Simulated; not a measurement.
# GaAs/InP: short-period superlattices, part 2 of 7

Wanted: band edges and complex bands along the stacking of GaAs/InP. The crystals are GaAs zinc blende(001) and InP zinc blende(001), on a common net of side 4.066 Å (+0.0 % and -3.5 % against typed lattice constants near PBE's). Layer spacings come from each crystal relaxed along the normal on that net, and the joins take bond lengths estimated from both crystals. The stacks are then relaxed. The first steps treat the bulk crystals alone. r2SCAN has lattice constants of its own, so the true strain differs.

r2SCAN DFT, plane waves, PAW files (the session's first sound run).

So far, gap on the k-mesh (eV): step 3 (the bulk crystal and its band edges, strain 0, crystal GaAs …) 0.724.

### 4. Relaxing along the normal, strain -0.0352, crystal InP zinc blende(001)

System of this step: InP. The structure is tetragonal, space group I-4m2 (No. 119). Conventional cell: a = 4.066 Å, b = 4.066 Å, c = 6.107 Å, α = 90.00°, β = 90.00°, γ = 90.00°. Nearest to In lie 4 P at 2.54 Å. Nearest to P lie 4 In at 2.54 Å. Farther neighbours are not listed.

The crystal is held to the common net and relaxed along the normal.

Contents of input.yaml:

```yaml
crystal:
  lattice:
    - [4.0658639918, 0.0, 0.0]
    - [0.0, 4.0658639918, 0.0]
    - [0.0, 0.0, 6.107]
  atoms:
    - { symbol: In, position: [0.0, 0.0, 0.0] }
    - { symbol: P, position: [0.5, 0.0, 0.25] }
    - { symbol: In, position: [0.5, 0.5, 0.5] }
    - { symbol: P, position: [0.0, 0.5, 0.75] }
kpoints:
  mp_grid: { grid: [6, 6, 4] }
scf:
  occupations: { method: fixed }
  max_iter: 120
hamiltonian:
  xc: r2scan
output: {}
relax:
  f_tol: 0.01
  max_steps: 40
  cell: { fix: [a, b, angles] }
```

Run with:

```bash
> dft run input.yaml --threads 8 --pin off --max-ram 20480MiB --backend cpu --events-out ev --progress --plain --runs-dir out
```

Numbers of over 12 decimals in the logs are rounded to 6 here.

The program printed:

```text
[...]
Crystal: 4 atoms, lattice volume = 100.956 Å³
Basis set: ecut = 500 eV, 2599 PW (Γ), exchange–correlation on 120×120×180 points (64 copies of the dense FFT grid, shifted against one another)
Bands: 22, of which v1, the nominal top of the filled ones, is band 18 counted from 1 (17 counted from 0)
Symmetry: 16 space group operations
[...]
k-points: 30 of 144 (time reversal used)
[...]
SCF iter   1: F=—  HF=-12743.408068 eV  |F-HF|=—  |Δ(HF+E_count)|=         —  Δρ=6.70e-3  dr2=3.43e-2  dr2_τ=2.22e-2  ethr=1.77e-3  ⟨swp⟩=5.0  Hψ=3021  notcnv=0  defer=56
[...]
SCF iter   6: F=-12743.423752 eV  HF=-12743.423752 eV  |F-HF|=5.15e-9  |Δ(HF+E_count)|=   1.75e-8  Δρ=3.38e-6  dr2=1.56e-8  dr2_τ=5.56e-10  ethr=2.78e-10  ⟨swp⟩=5.6  Hψ=2632  notcnv=0
SCF 1 converged in 6 iterations: F = -12743.423752 eV  dr2 = 1.56e-8
[...]
relax step   1: F+E_penalty+E_count = -12743.42375177 eV  Δ(F+E_penalty+E_count) = +0.000e0 eV  max|allowed force component| = 5.811e-17 eV/Å  Δτ_max = 0.0000 Å  P = +1.373 GPa  Ω = 100.956 Å³  fix = [a, b, alpha, beta, gamma]  reactions: a +2.398, b +2.398 GPa  (6 SCF iters, dr2 threshold 1.00e-7 eV, accepted)
Crystal: 4 atoms, lattice volume = 100.235 Å³
Basis set: ecut = 500 eV, 2575 PW (Γ), exchange–correlation on 120×120×180 points (64 copies of the dense FFT grid, shifted against one another)
[...]
SCF iter   7: F=-12743.424997 eV  HF=-12743.424997 eV  |F-HF|=5.12e-8  |Δ(HF+E_count)|=   2.63e-8  Δρ=1.06e-5  dr2=1.56e-7  dr2_τ=1.27e-9  ethr=1.11e-9  ⟨swp⟩=4.4  Hψ=2083  notcnv=0
SCF 2 converged in 7 iterations: F = -12743.424997 eV  dr2 = 1.56e-7
relax step   2: F+E_penalty+E_count = -12743.42499732 eV  Δ(F+E_penalty+E_count) = -1.246e-3 eV  max|allowed force component| = 1.405e-16 eV/Å  Δτ_max = 0.0000 Å  P = +1.938 GPa  Ω = 100.235 Å³  energy of the carried Pulay correction = +6.906e-5 eV  fix = [a, b, alpha, beta, gamma]  reactions: a +2.828, b +2.828 GPa  (7 SCF iters, dr2 threshold 4.00e-7 eV, accepted)
Crystal: 4 atoms, lattice volume = 100.371 Å³
Basis set: ecut = 500 eV, 2591 PW (Γ), exchange–correlation on 120×120×180 points (64 copies of the dense FFT grid, shifted against one another)
[...]
SCF iter   5: F=-12743.425051 eV  HF=-12743.425051 eV  |F-HF|=1.85e-8  |Δ(HF+E_count)|=   1.70e-8  Δρ=5.08e-6  dr2=4.19e-8  dr2_τ=4.43e-10  ethr=1.74e-10  ⟨swp⟩=4.8  Hψ=2103  notcnv=0
SCF 3 converged in 5 iterations: F = -12743.425051 eV  dr2 = 4.19e-8
relax step   3: F+E_penalty+E_count = -12743.42505134 eV  Δ(F+E_penalty+E_count) = -5.402e-5 eV  max|allowed force component| = 1.292e-16 eV/Å  Δτ_max = 0.0000 Å  P = +1.829 GPa  Ω = 100.371 Å³  energy of the carried Pulay correction = +5.594e-5 eV  fix = [a, b, alpha, beta, gamma]  reactions: a +2.745, b +2.745 GPa  (5 SCF iters, dr2 threshold 6.28e-8 eV, accepted)
[...]
SCF iter   4: F=-12743.424993 eV  HF=-12743.424993 eV  |F-HF|=0.00e0  |Δ(HF+E_count)|=  5.02e-10  Δρ=1.52e-7  dr2=1.90e-11  dr2_τ=3.38e-12  ethr=1.00e-12  ⟨swp⟩=3.8  Hψ=3143  notcnv=0
SCF 4 converged in 4 iterations: F = -12743.424993 eV  dr2 = 1.90e-11
relax step   4: F+E_penalty+E_count = -12743.42499266 eV  Δ(F+E_penalty+E_count) = +5.868e-5 eV  max|allowed force component| = 1.076e-16 eV/Å  Δτ_max = 0.0000 Å  P = +1.829 GPa  Ω = 100.371 Å³  fix = [a, b, alpha, beta, gamma]  reactions: a +2.745, b +2.745 GPa  stress off target by 1.95e-3 GPa on what of the cell is left free  SCF on the basis re-selected at this cell (its energy is not comparable with the rows above)  (4 SCF iters)
[...]
SCF converged after 4 iterations
Free energy (F): -12743.424993 eV
[...]
Internal energy: -12743.424993 eV  (E = F + TS)
E sigma→0 (E₀):  -12743.424993 eV
Fermi energy:    6.953768 eV
[...]
--- Stress (GPa, compression-positive) ---
        2.744614       0.000000      -0.000000
        0.000000       2.744614      -0.000000
       -0.000000      -0.000000      -0.001949
  P = ⅓ Tr σ = 1.8291 GPa (18.291 kbar)
--- Relaxed structure (3 steps of the walk, 3 accepted, 1 SCFs on fresh bases) ---
[...]
cell:  # Å, volume = 100.3714 Å³
    - [4.0658639918, 0.0, 0]
    - [0.0, 4.0658639918, 0]
    - [0, 0, 6.071615]
  atoms:
    - { symbol: In, position: [0, 0, 0.0] }
    - { symbol: P, position: [0.5, 0, 0.25] }
    - { symbol: In, position: [0.5, 0.5, 0.5] }
    - { symbol: P, position: [0, 0.5, 0.75] }
```

The job ended after 6.4 s (8 threads of Arm Neoverse V2, shared host; peak memory 0.58 GiB; 44 s of CPU time).

Step by step:

```csv
step,energy less that of the first step (eV),largest force component (eV/Å),pressure (GPa),volume (Å³)
1,0.0000,0.0000,1.37,100.96
2,-0.0012,0.0000,1.94,100.23
3,-0.0013,0.0000,1.83,100.37
4*,-0.0012,0.0000,1.83,100.37
```

Relaxation steps marked * repeat the geometry before them on a plane-wave basis chosen anew for their cell, so energy and pressure can jump there.

The run keeps the 16 symmetry operations that it works with, so distortions that break them were not tested.

```csv
"conventional cell, symmetrised",before,after,change
a (Å),4.066,4.066,-0.0 %
b (Å),4.066,4.066,-0.0 %
c (Å),6.107,6.072,-0.6 %
volume (Å³/atom),25.24,25.09,-0.6 %
```

Final coordinates:

```xyz
4
Lattice="4.0659 0.0000 0.0000 0.0000 4.0659 0.0000 0.0000 0.0000 6.0716" Properties=species:S:1:pos:R:3 pbc="T T T"
In    0.0000    0.0000    0.0000
P     2.0329    0.0000    1.5179
In    2.0329    2.0329    3.0358
P     0.0000    2.0329    4.5537
```

Numbers from this step:

- free energy: -12743.4250 eV
- Fermi energy: 6.954 eV
- pressure: 1.829 GPa

The cell shrank by 0.6 % in volume.

### 5. The bulk crystal and its band edges, strain -0.0352, crystal InP zinc blende(001)

The band edges of the next crystal.

input.yaml: that of step 4 with these lines changed.

```diff
@@ -4,3 +4,3 @@
     - [0.0, 4.0658639918, 0.0]
-    - [0.0, 0.0, 6.107]
+    - [0.0, 0.0, 6.0716148925]
   atoms:
@@ -12,2 +12,3 @@
   mp_grid: { grid: [6, 6, 4] }
+  band_path: { path: [VBM, CBM], npoints: 24 }
 scf:
@@ -17,6 +18,7 @@
   xc: r2scan
-output: {}
-relax:
-  f_tol: 0.01
-  max_steps: 40
-  cell: { fix: [a, b, angles] }
+output:
+  eigenvalues: true
+checkpoint:
+  write: InP.run
+  compress: false
+  write_wavefunctions: false
```

The program printed:

```text
[...]
Crystal: 4 atoms, lattice volume = 100.371 Å³
Basis set: ecut = 500 eV, 2591 PW (Γ), exchange–correlation on 120×120×180 points (64 copies of the dense FFT grid, shifted against one another)
Bands: 22, of which v1, the nominal top of the filled ones, is band 18 counted from 1 (17 counted from 0)
Symmetry: 16 space group operations
[...]
k-points: 30 of 144 (time reversal used)
[...]
SCF iter   1: F=—  HF=-12743.408469 eV  |F-HF|=—  |Δ(HF+E_count)|=         —  Δρ=6.73e-3  dr2=3.45e-2  dr2_τ=2.27e-2  ethr=1.77e-3  ⟨swp⟩=5.1  Hψ=2992  notcnv=0  defer=59
[...]
SCF iter   6: F=-12743.424993 eV  HF=-12743.424993 eV  |F-HF|=3.36e-9  |Δ(HF+E_count)|=   2.68e-8  Δρ=3.83e-6  dr2=2.00e-8  dr2_τ=1.13e-9  ethr=2.78e-10  ⟨swp⟩=7.9  Hψ=3236  notcnv=0
SCF 1 converged in 6 iterations: F = -12743.424993 eV  dr2 = 2.00e-8
[...]
SCF converged after 6 iterations
Free energy (F): -12743.424993 eV
[...]
Internal energy: -12743.424993 eV  (E = F + TS)
E sigma→0 (E₀):  -12743.424993 eV
Fermi energy:    6.953816 eV
[...]
--- Band table (eV; the first three rows and the last of 30) ---
  k-point 0: bands = [... 14 lower, 4.6598, 6.6587, 6.9538, 6.9538, 8.0221, 9.0860, 9.7433, 11.2694]
  k-point 1: bands = [... 14 lower, 4.8976, 5.2098, 6.4447, 6.4447, 9.2720, 9.3738, 10.0181, 10.7739]
  k-point 2: bands = [... 14 lower, 5.5602, 5.5602, 5.5602, 5.5602, 9.8634, 9.8634, 10.3780, 10.3780]
  k-point 29: bands = [... 14 lower, 3.7833, 3.7833, 3.8485, 3.8485, 11.1995, 11.1995, 11.3380, 11.3380]
```

The job ended after 5.9 s (8 threads; peak memory 0.57 GiB; 43 s of CPU time).

This step gave:

```yaml
gap_on_the_k_mesh: 1.068 eV
gap_on_path: 1.068 eV, by band count; negative where bands overlap
```

Levels at VBM (eV): -6.22, -2.29, -2.29, -0.30, 0.00, 0.00, 1.07, 2.13, 2.79, 4.32.

The searched edges give 1.07 eV, as on the mesh.

### 6. Relaxation, stack GaAs 2 / InP 2, atomic layers of each crystal 2×2

System of this step: GaAs (2) / InP (2). The cell holds 4 atoms: 1 As, 1 Ga, 1 P and 1 In. Cell: a = 4.066 Å, b = 4.066 Å, c = 5.797 Å, α = 90.0°, β = 90.0°, γ = 90.0°. Regions: 0: GaAs, 2 atoms (1 As and 1 Ga); 1: InP, 2 atoms (1 P and 1 In). The structure's axis is c.

The stack is relaxed at a fixed cell, since the spacings at the joins were only estimated. The total length stays as laid.

Contents of input.yaml:

```yaml
crystal:
  lattice:
    - [4.0658639918, 0.0, 0.0]
    - [0.0, 4.0658639918, 0.0]
    - [0.0, 0.0, 5.7965932764]
  atoms:
    - { symbol: As, position: [0.5, 0.0, 0.0] }
    - { symbol: Ga, position: [0.5, 0.5, 0.2410679657] }
    - { symbol: P, position: [0.0, 0.5, 0.441666337] }
    - { symbol: In, position: [0.0, 0.0, 0.7035276839] }
kpoints:
  mp_grid: { grid: [6, 6, 4] }
scf:
  occupations: { method: fixed }
  max_iter: 120
hamiltonian:
  xc: r2scan
output:
  eigenvalues: false
  forces: true
relax:
  f_tol: 0.02
  max_steps: 40
```

The program printed:

```text
settings of this run that can trade accuracy for cost: output.eigenvalues: false. Do not mix this run's numbers with those of runs without the same settings; the input reference describes each key
[...]
Crystal: 4 atoms, lattice volume = 95.825 Å³
Basis set: ecut = 500 eV, 2461 PW (Γ), exchange–correlation on 120×120×180 points (64 copies of the dense FFT grid, shifted against one another)
Bands: 28, of which v1, the nominal top of the filled ones, is band 23 counted from 1 (22 counted from 0)
Symmetry: 4 space group operations
[...]
k-points: 48 of 144 (time reversal used)
[...]
SCF iter   1: F=—  HF=-15027.335777 eV  |F-HF|=—  |Δ(HF+E_count)|=         —  Δρ=7.68e-3  dr2=3.93e-2  dr2_τ=1.54e-2  ethr=1.77e-3  ⟨swp⟩=5.2  Hψ=5206  notcnv=0  defer=136
[...]
SCF iter   6: F=-15027.349627 eV  HF=-15027.349626 eV  |F-HF|=6.77e-7  |Δ(HF+E_count)|=   3.24e-6  Δρ=4.40e-5  dr2=2.49e-6  dr2_τ=3.84e-8  ethr=2.17e-8  ⟨swp⟩=5.0  Hψ=4922  notcnv=0
SCF 1 converged in 6 iterations: F = -15027.349627 eV  dr2 = 2.49e-6
[...]
relax step   1: F+E_penalty+E_count = -15027.34962655 eV  Δ(F+E_penalty+E_count) = +0.000e0 eV  max|allowed force component| = 9.530e-1 eV/Å  Δτ_max = 0.0000 Å  (6 SCF iters, dr2 threshold 1.00e-5 eV, accepted)
[...]
SCF iter   6: F=-15027.393370 eV  HF=-15027.393370 eV  |F-HF|=2.76e-7  |Δ(HF+E_count)|=   8.48e-6  Δρ=5.73e-5  dr2=3.33e-6  dr2_τ=1.36e-7  ethr=5.95e-8  ⟨swp⟩=4.3  Hψ=4563  notcnv=0
SCF 2 converged in 6 iterations: F = -15027.393370 eV  dr2 = 3.33e-6
relax step   2: F+E_penalty+E_count = -15027.39337019 eV  Δ(F+E_penalty+E_count) = -4.374e-2 eV  max|allowed force component| = 9.345e-1 eV/Å  Δτ_max = 0.1141 Å  (6 SCF iters, dr2 threshold 5.68e-5 eV, accepted)
SCF iter   1: F=—  HF=-15027.373370 eV  |F-HF|=—  |Δ(HF+E_count)|=         —  Δρ=3.68e-3  dr2=8.04e-3  dr2_τ=6.40e-2  ethr=1.43e-4  ⟨swp⟩=5.5  Hψ=3710  notcnv=0  defer=96
[...]
SCF iter   5: F=-15027.433321 eV  HF=-15027.433318 eV  |F-HF|=2.10e-6  |Δ(HF+E_count)|=   1.16e-5  Δρ=6.81e-5  dr2=4.22e-6  dr2_τ=8.08e-8  ethr=6.14e-8  ⟨swp⟩=4.8  Hψ=4850  notcnv=0
SCF 3 converged in 5 iterations: F = -15027.433321 eV  dr2 = 4.22e-6
relax step   3: F+E_penalty+E_count = -15027.43332055 eV  Δ(F+E_penalty+E_count) = -3.995e-2 eV  max|allowed force component| = 1.465e-1 eV/Å  Δτ_max = 0.0500 Å  (5 SCF iters, dr2 threshold 5.46e-5 eV, accepted)
[...]
relax step   4: F+E_penalty+E_count = -15027.43469980 eV  Δ(F+E_penalty+E_count) = -1.379e-3 eV  max|allowed force component| = 6.416e-2 eV/Å  Δτ_max = 0.0128 Å  (4 SCF iters, dr2 threshold 1.34e-6 eV, accepted)
SCF iter   1: F=—  HF=-15027.434688 eV  |F-HF|=—  |Δ(HF+E_count)|=         —  Δρ=3.71e-4  dr2=6.37e-5  dr2_τ=2.00e-4  ethr=1.56e-6  ⟨swp⟩=3.5  Hψ=3150  notcnv=0  defer=96
[...]
SCF iter   5: F=-15027.434965 eV  HF=-15027.434965 eV  |F-HF|=6.37e-9  |Δ(HF+E_count)|=   7.81e-8  Δρ=5.99e-6  dr2=4.24e-8  dr2_τ=9.32e-10  ethr=2.17e-10  ⟨swp⟩=5.0  Hψ=5080  notcnv=0
SCF 5 converged in 5 iterations: F = -15027.434965 eV  dr2 = 4.24e-8
relax step   5: F+E_penalty+E_count = -15027.43496543 eV  Δ(F+E_penalty+E_count) = -2.656e-4 eV  max|allowed force component| = 9.719e-3 eV/Å  Δτ_max = 0.0047 Å  (5 SCF iters, accepted)
[...]
SCF iter   2: F=-15027.434965 eV  HF=-15027.434965 eV  |F-HF|=4.71e-9  |Δ(HF+E_count)|=   1.84e-9  Δρ=3.37e-6  dr2=1.59e-8  dr2_τ=1.68e-10  ethr=9.21e-11  ⟨swp⟩=4.0  Hψ=4153  notcnv=0
SCF 6 converged in 2 iterations: F = -15027.434965 eV  dr2 = 1.59e-8
SCF converged after 2 iterations
Free energy (F): -15027.434965 eV
[...]
Internal energy: -15027.434965 eV  (E = F + TS)
E sigma→0 (E₀):  -15027.434965 eV
Fermi energy:    7.436502 eV
[...]
--- Forces (eV/Å), atoms counted from 1 ---
  atom   1  As     0.00000000     0.00000000     0.00405977
  atom   2  Ga     0.00000000     0.00000000    -0.00243808
  atom   3  P      0.00000000     0.00000000    -0.00972281
  atom   4  In     0.00000000     0.00000000     0.00808341
  max |Σ_I F_I| component: 1.77e-5 eV/Å
--- Relaxed structure (5 steps of the walk, 5 accepted, 0 SCFs on fresh bases) ---
  F+E_penalty+E_count = -15027.43496543 eV   max|allowed force component| = 9.719e-3 eV/Å
  atoms:
    - { symbol: As, position: [0.5, 0.0, -0.00762077] }
    - { symbol: Ga, position: [0.5, 0.5, 0.229533] }
    - { symbol: P, position: [0.0, 0.5, 0.451084] }
    - { symbol: In, position: [0.0, 0.0, 0.713266] }
[...]
```

Wall time 13 s (8 threads); peak memory 0.69 GiB.

The steps of the relaxation:

```
step  energy less that of the first step (eV)  largest force component (eV/Å)
   1                                   0.0000                          0.9530
   2                                  -0.0437                          0.9345
   3                                  -0.0837                          0.1465
   4                                  -0.0851                          0.0642
   5                                  -0.0853                          0.0097
```

The run keeps the 4 symmetry operations that it works with, so distortions that break them were not tested.

The atoms that moved most (Å):

```csv
atom,dx,dy,dz,length
Ga2,0.000,0.000,-0.067,0.067
In4,0.000,0.000,0.056,0.056
P3,0.000,0.000,0.055,0.055
As1,0.000,0.000,-0.044,0.044
```

The relaxed structure:

```xyz
4
Lattice="4.0659 0.0000 0.0000 0.0000 4.0659 0.0000 0.0000 0.0000 5.7966" Properties=species:S:1:pos:R:3 pbc="T T T"
As    2.0329    0.0000   -0.0442
Ga    2.0329    2.0329    1.3305
P     0.0000    2.0329    2.6147
In    0.0000    0.0000    4.1345
```

Numbers from this step:

```
free energy  : -15027.4350 eV
Fermi energy : 7.437 eV
```

The largest force component on a free atom ends at 0.0097 eV/Å.

### 7. Band edges of the superlattice, atomic layers of each crystal 2×2, k-mesh 6×6×4

The band edges of this cell are searched, off the mesh as well. The next step's energy window follows from its gap.

Contents of input.yaml:

```yaml
crystal:
  lattice:
    - [4.0658639918, 0.0, 0.0]
    - [0.0, 4.0658639918, 0.0]
    - [0.0, 0.0, 5.7965932764]
  atoms:
    - { symbol: As, position: [0.5, 0.0, -0.007620774] }
    - { symbol: Ga, position: [0.5, 0.5, 0.2295330226] }
    - { symbol: P, position: [0.0, 0.5, 0.4510839105] }
    - { symbol: In, position: [0.0, 0.0, 0.7132658275] }
kpoints:
  mp_grid: { grid: [6, 6, 4] }
  band_path: { path: [VBM, CBM], npoints: 24 }
scf:
  occupations: { method: fixed }
  max_iter: 120
hamiltonian:
  xc: r2scan
output:
  eigenvalues: true
  write_potential: true
  write_density: true
  volumetric_format: npy
  elf: true
```

The program printed:

```text
[...]
Crystal: 4 atoms, lattice volume = 95.825 Å³
Basis set: ecut = 500 eV, 2461 PW (Γ), exchange–correlation on 120×120×180 points (64 copies of the dense FFT grid, shifted against one another)
Bands: 28, of which v1, the nominal top of the filled ones, is band 23 counted from 1 (22 counted from 0)
Symmetry: 4 space group operations
[...]
k-points: 48 of 144 (time reversal used)
[...]
SCF iter   1: F=—  HF=-15027.420167 eV  |F-HF|=—  |Δ(HF+E_count)|=         —  Δρ=7.54e-3  dr2=3.46e-2  dr2_τ=1.56e-2  ethr=1.77e-3  ⟨swp⟩=5.2  Hψ=5216  notcnv=0  defer=133
[...]
SCF iter   7: F=-15027.434965 eV  HF=-15027.434965 eV  |F-HF|=3.90e-8  |Δ(HF+E_count)|=   9.52e-7  Δρ=7.86e-6  dr2=7.78e-8  dr2_τ=2.80e-9  ethr=2.17e-10  ⟨swp⟩=8.1  Hψ=7146  notcnv=0
SCF 1 converged in 7 iterations: F = -15027.434965 eV  dr2 = 7.78e-8
[...]
SCF converged after 7 iterations
Free energy (F): -15027.434965 eV
[...]
Internal energy: -15027.434965 eV  (E = F + TS)
E sigma→0 (E₀):  -15027.434965 eV
Fermi energy:    7.436552 eV
[...]
--- Band table (eV; the first three rows and the last of 48) ---
  k-point 0: bands = [... 19 lower, 4.7262, 7.1804, 7.3374, 7.4366, 8.2400, 9.2830, 9.5937, 11.5434, ... 1 higher]
  k-point 1: bands = [... 19 lower, 4.9719, 5.5613, 6.7617, 6.8921, 9.2034, 9.5561, 10.3504, 11.1351, ... 1 higher]
  k-point 2: bands = [... 19 lower, 5.1548, 5.4738, 5.9973, 6.2974, 9.4797, 9.8610, 10.8330, 11.3070, ... 1 higher]
  k-point 47: bands = [... 19 lower, 3.9459, 4.0328, 4.1063, 4.1370, 12.0707, 12.1004, 12.1533, 12.2044, ... 1 higher]
```

Elapsed: 12 s, on 8 threads; peak memory 0.69 GiB; 90 s of CPU time.

Numbers from this step:

| Property | Result |
| --- | --- |
| gap on the k-mesh | 0.8034 eV |
| gap on path | 0.8034 eV, by band count; negative where bands overlap |

Levels at VBM (eV): -6.54, -2.82, -2.71, -0.26, -0.10, 0.00, 0.80, 1.85, 2.16, 4.11, 4.17.

Electrostatic potential energy in the ca plane at fractional y = 0.000, with atoms of As and In within 0.2 Å of it. With pseudopotentials it is smooth inside the atoms' cores, unlike the true potential.

Ten even steps from '0' (-34 eV) to '9' (12 eV), each cell a mean:
```
9999999984000269
9999999986312589
7899999998766787
6579999999988866
9768999999999769
9868999999999669
8669999999999757
5689999999888876
8999999997534688
9999999985100379
9999999973000169
```
Columns run along c (5.8 Å; values clipped at the 3rd and 97th percentile), rows up along a (4.1 Å). Atoms in or near the plane, at fractional coordinates: As at (0.99, 0.50), In at (0.71, 0.00).

ELF in the ca plane at fractional y = 0.000, with atoms of As and In within 0.2 Å of it. It is the smooth field of the valence electrons, not physical close to the nuclei.

Values, 11 rows by 16 columns, each cell a mean:
```
0.24 0.13 0.05 0.02 0.01 0.03 0.07 0.15 0.20 0.24 0.09 0.01 0.04 0.18 0.22 0.28
0.57 0.44 0.26 0.09 0.03 0.02 0.05 0.12 0.19 0.24 0.25 0.18 0.19 0.23 0.37 0.59
0.67 0.61 0.50 0.29 0.09 0.02 0.03 0.07 0.15 0.21 0.23 0.23 0.25 0.44 0.69 0.73
0.52 0.59 0.60 0.49 0.22 0.05 0.02 0.03 0.07 0.13 0.19 0.29 0.50 0.70 0.71 0.58
0.22 0.44 0.62 0.59 0.35 0.09 0.02 0.01 0.02 0.06 0.14 0.36 0.61 0.68 0.54 0.26
0.20 0.38 0.62 0.61 0.38 0.10 0.02 0.01 0.02 0.04 0.13 0.36 0.61 0.66 0.48 0.20
0.36 0.53 0.62 0.55 0.29 0.07 0.02 0.02 0.04 0.09 0.17 0.33 0.58 0.71 0.64 0.41
0.64 0.62 0.57 0.40 0.14 0.03 0.02 0.05 0.11 0.18 0.21 0.24 0.35 0.60 0.74 0.70
0.65 0.55 0.39 0.17 0.05 0.02 0.04 0.10 0.18 0.22 0.26 0.24 0.22 0.29 0.53 0.70
0.40 0.26 0.13 0.04 0.02 0.02 0.06 0.14 0.20 0.25 0.17 0.06 0.11 0.21 0.25 0.41
0.15 0.07 0.03 0.01 0.01 0.03 0.08 0.16 0.20 0.22 0.05 0.00 0.02 0.16 0.22 0.22
```
Columns run along c (5.8 Å), rows up along a (4.1 Å). Atoms in or near the plane, at fractional coordinates: As at (0.99, 0.50), In at (0.71, 0.00).

Valence density in the ca plane at fractional y = 0.000, with atoms of As and In within 0.2 Å of it. It is the smooth field of the valence electrons, not physical close to the nuclei.

Ten steps, logarithmic in the rise over the least value, from '0' (0 e/Å³) to '9' (24 e/Å³), each cell a mean:
```
0000000013677421
1000000002454321
2110000001122222
5321000000011235
9631000000001258
9731000000001269
7521000000001247
3210000000111223
1100000001333221
0000000013566421
0000000014787521
```
Columns run along c (5.8 Å), rows up along a (4.1 Å). Atoms in or near the plane, at fractional coordinates: As at (0.99, 0.50), In at (0.71, 0.00).

The searched edges give 0.803 eV, as on the mesh.

(Continued in part 3 of 7.)

[Logs are printed without paths, hosts, clocks, repeated set-up lines and the standing remarks that a program may print on its own settings, such as how far it seeks lower states.]

[Hosts, paths, dates, database ids (printed as entryN), source tags and the programs' standing remarks are cut or masked in the printed files.]
